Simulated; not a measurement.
# GaAs monolayer: modes against uniaxial strain along the armchair direction, normal to a, with the width clamped, part 2 of 2

Wanted: the shifts of the zone-centre modes of GaAs monolayer with strain.

DFT PBEsol, scalar-relativistic, plane waves, PAW; PAW set soft_1.

So far, highest optical mode at the zone centre (no LO-TO term) (cm⁻¹): step 4 (zone-centre response at rest) 294.

### Step 6. Modes of this member: uniaxial strain of +5 % along the armchair direction, normal to a, with the width clamped (continued)

Without the LO-TO term. Patterns of degenerate modes are one choice out of their space. The modes at Γ (shares of kinetic energy by element, %):

| mode | frequency (cm⁻¹) | symmetry | Ga % | As % |
| --- | --- | --- | --- | --- |
| 1 | 0.0 | acoustic | 48 | 52 |
| 2 | 0.0 | acoustic | 48 | 52 |
| 3 | 0.0 | acoustic | 48 | 52 |
| 4 | 131.0 | A' | 52 | 48 |
| 5 | 264.7 | A' | 52 | 48 |
| 6 | 274.3 | A'' | 52 | 48 |

The lowest optical mode is real, 131 cm⁻¹, and the highest lies at 274.3 cm⁻¹.

For the highest optical mode at the zone centre (no LO-TO term), step 4 gave 294 cm⁻¹; this run, with strain 5 %, gives 274 cm⁻¹ (-7 %).

### Step 7. Relaxation of a member: uniaxial strain of -3 % along the armchair direction, normal to a, with the width clamped

The cell takes a uniaxial strain of -3 % along the armchair direction, normal to a, with the width clamped. The cell is held, and the atoms relax in it.

Input file input.yaml:

```yaml
crystal:
  lattice:
    - [3.9909098697, 0.0, 0.0]
    - [-1.9954549348, 3.3525424514, 0.0]
    - [0.0, 0.0, 24.9]
  atoms:
    - { symbol: Ga, position: [0.3321333096, 0.6642666192, 0.413344395] }
    - { symbol: As, position: [0.6678666904, 0.3357333808, 0.3898684564] }
  periodic: [true, true, false]
kpoints:
  mp_grid: { grid: [9, 9, 1] }
hamiltonian:
  xc: pbesol
  pseudopotentials: { kind: paw, paw: { folder: soft_1 }, xc_functional: pbe }
scf:
  occupations: { method: gaussian, width: 0.02 }
output:
  forces: true
  stress: true
  eigenvalues: true
relax:
  adjacent_minimum: "off"
  f_tol: 0.001
  max_steps: 60
```

The run is started by

```bash
> dft run input.yaml --threads 4 --pin off --max-ram 16384MiB --backend cpu --events-out ev --progress --plain --runs-dir out
```

It took 17 s on 4 threads of Arm Neoverse V1, shared host; peak memory 0.65 GiB; 66 s of CPU time.

The steps of the relaxation:

| step | energy less that of the first step (eV) | largest force component (eV/Å) |
| --- | --- | --- |
| 1 | 0.0000 | 0.1157 |
| 2 | -0.0007 | 0.0330 |
| 3 | -0.0008 | 0.0003 |
| 4 | -0.0008 | 0.0004 |

The run keeps the 2 symmetry operations that it works with, so distortions that break them were not tested.

Final coordinates:

```xyz
2
Lattice="3.9909 0.0000 0.0000 -1.9955 3.3525 0.0000 0.0000 0.0000 24.9000" Properties=species:S:1:pos:R:3
Ga    0.0000    2.2225   10.2993
As    1.9955    1.1300    9.7007
```

Numbers from this step:

```
gap on the k-mesh : 1.465 eV
area per atom     : 6.69 Å²
```

The largest force component left is 0.38 meV/Å.

### Step 8. Zone-centre modes of the member: uniaxial strain of -3 % along the armchair direction, normal to a, with the width clamped

The zone-centre modes follow for uniaxial strain of -3 % along the armchair direction, normal to a, with the width clamped.

input.yaml, the sections that differ from step 7:

```yaml
crystal:
  lattice:
    - [3.9909098697, 0.0, 0.0]
    - [-1.9954549348, 3.3525424514, 0.0]
    - [0.0, 0.0, 24.9]
  atoms:
    - { symbol: Ga, position: [0.3314692879, 0.6629385757, 0.4136246477] }
    - { symbol: As, position: [0.6685307121, 0.3370614243, 0.3895882037] }
  periodic: [true, true, false]
scf:
  occupations: { method: fixed }
output:
  eigenvalues: true
phonons:
  method: dfpt
# kpoints, hamiltonian: as in step 7
# relax: removed
```

Wall time 28 s (4 threads); peak memory 1 GiB; 1.8 min of CPU time.

This step gave:

```yaml
sum_rule_residual_before_enforcement: 1.59e-4 eV/Å²
highest_optical_mode_at_the_zone_centre_no_lo_to_term: 306.6 cm⁻¹
lowest_optical_zone_centre_mode: 148.2 cm⁻¹
```

Without the LO-TO term. Patterns of degenerate modes are one choice out of their space. Modes at Γ, with each element's share of the kinetic energy:

| mode | frequency (cm⁻¹) | symmetry | Ga % | As % |
| --- | --- | --- | --- | --- |
| 1 | 0.0 | acoustic | 48 | 52 |
| 2 | 0.0 | acoustic | 48 | 52 |
| 3 | 0.0 | acoustic | 48 | 52 |
| 4 | 148.2 | A' | 52 | 48 |
| 5 | 304.3 | A'' | 52 | 48 |
| 6 | 306.6 | A' | 52 | 48 |

The lowest optical mode is real, 148 cm⁻¹, and the highest lies at 306.6 cm⁻¹.

Between step 4 and this run (strain -3 %) the value for the highest optical mode at the zone centre (no LO-TO term) moves from 294 cm⁻¹ to 307 cm⁻¹ (+4 %).

### Step 9. The series together

The members are set side by side, also those not shown above.

Energies are extrapolated to zero smearing, and E0 is that at rest; the cell is clamped and the atoms are relaxed. State of the crystal along the series:

| strain (%) | E - E0 (meV/atom) | gap on mesh (eV) |
| --- | --- | --- |
| -3 | 10.74 | 1.465 |
| -2 | 4.728 | 1.446 |
| -1 | 1.167 | 1.406 |
| 0 | 0 | 1.274 |
| 1 | 1.151 | 1.143 |
| 2 | 4.551 | 1.013 |
| 3 | 10.11 | 0.8845 |
| 4 | 17.75 | 0.7597 |
| 5 | 27.36 | 0.6389 |

Optical modes are counted from below at rest and tracked from member to member by their patterns, and modes that stay within 0.3 cm⁻¹ of each other stand once; labels, where given, are those at rest, then, where named, those of the strained cell; the cell is clamped and the atoms are relaxed. Optical modes along the series:

| strain (%) | optical mode 1 A1 to A' (cm⁻¹) | optical mode 2 E to A' single part (cm⁻¹) | optical mode 3 E to A'' single part (cm⁻¹) |
| --- | --- | --- | --- |
| -3 | 148.2 | 306.6 | 304.3 |
| -2 | 145.1 | 302.7 | 300.9 |
| -1 | 142.2 | 298.4 | 297.3 |
| 0 | 139.7 | 293.6 | 293.6 |
| 1 | 137.4 | 288.5 | 289.9 |
| 2 | 135.3 | 283.1 | 286 |
| 3 | 133.6 | 277.3 | 282.1 |
| 4 | 132.1 | 271.1 | 278.2 |
| 5 | 131 | 264.7 | 274.3 |

Value and slope at zero strain of a cubic (a lower polynomial where under five rows exist) through the rows within 2 % of rest. Slopes at rest:

| mode | frequency (cm⁻¹) | shift per percent of strain (cm⁻¹) |
| --- | --- | --- |
| optical mode 1 A1 to A' | 139.7 | -2.44 |
| optical mode 2 E to A' single part | 293.6 | -4.92 |
| optical mode 3 E to A'' single part | 293.6 | -3.74 |

### Step 10. Summary of results

| Quantity | Value |
| --- | --- |
| members | 9 |
| highest optical mode at the zone centre (no LO-TO term), at rest | 293.6 cm⁻¹ |
| optical mode 1 A1 to A', shift per percent | -2.44 cm⁻¹ |
| optical mode 2 E to A' single part, shift per percent | -4.92 cm⁻¹ |
| optical mode 3 E to A'' single part, shift per percent | -3.74 cm⁻¹ |

In words: The strain lowers the symmetry: the level at 293.6 cm⁻¹ splits, into 264.7 and 274.3 cm⁻¹ at +5 %. The fastest shift in the table of slopes is -4.9 cm⁻¹ for each percent (optical mode 2 E to A' single part). The width is clamped, so the contraction across the strain that a free sheet shows is left out. These are harmonic frequencies at zero temperature: anharmonic shifts, linewidths and thermal expansion are left out. The starting cell was built on a prototype and not taken from a measurement. The PAW files were made for PBE; the program adapts parts of them to the functional of the run, but their partial waves stay those of PBE, an approximation that was not tested in this session. Only the zone centre was solved, so an instability at another wavevector cannot show here. In a sheet the LO-TO splitting vanishes at the zone centre, so no such term is missing here.

[Logs are printed without paths, hosts, clocks, repeated set-up lines and the standing remarks that a program may print on its own settings, such as how far it seeks lower states.]

[Hosts, paths, dates, database ids (printed as entryN), source tags and the programs' standing remarks are cut or masked in the printed files.]
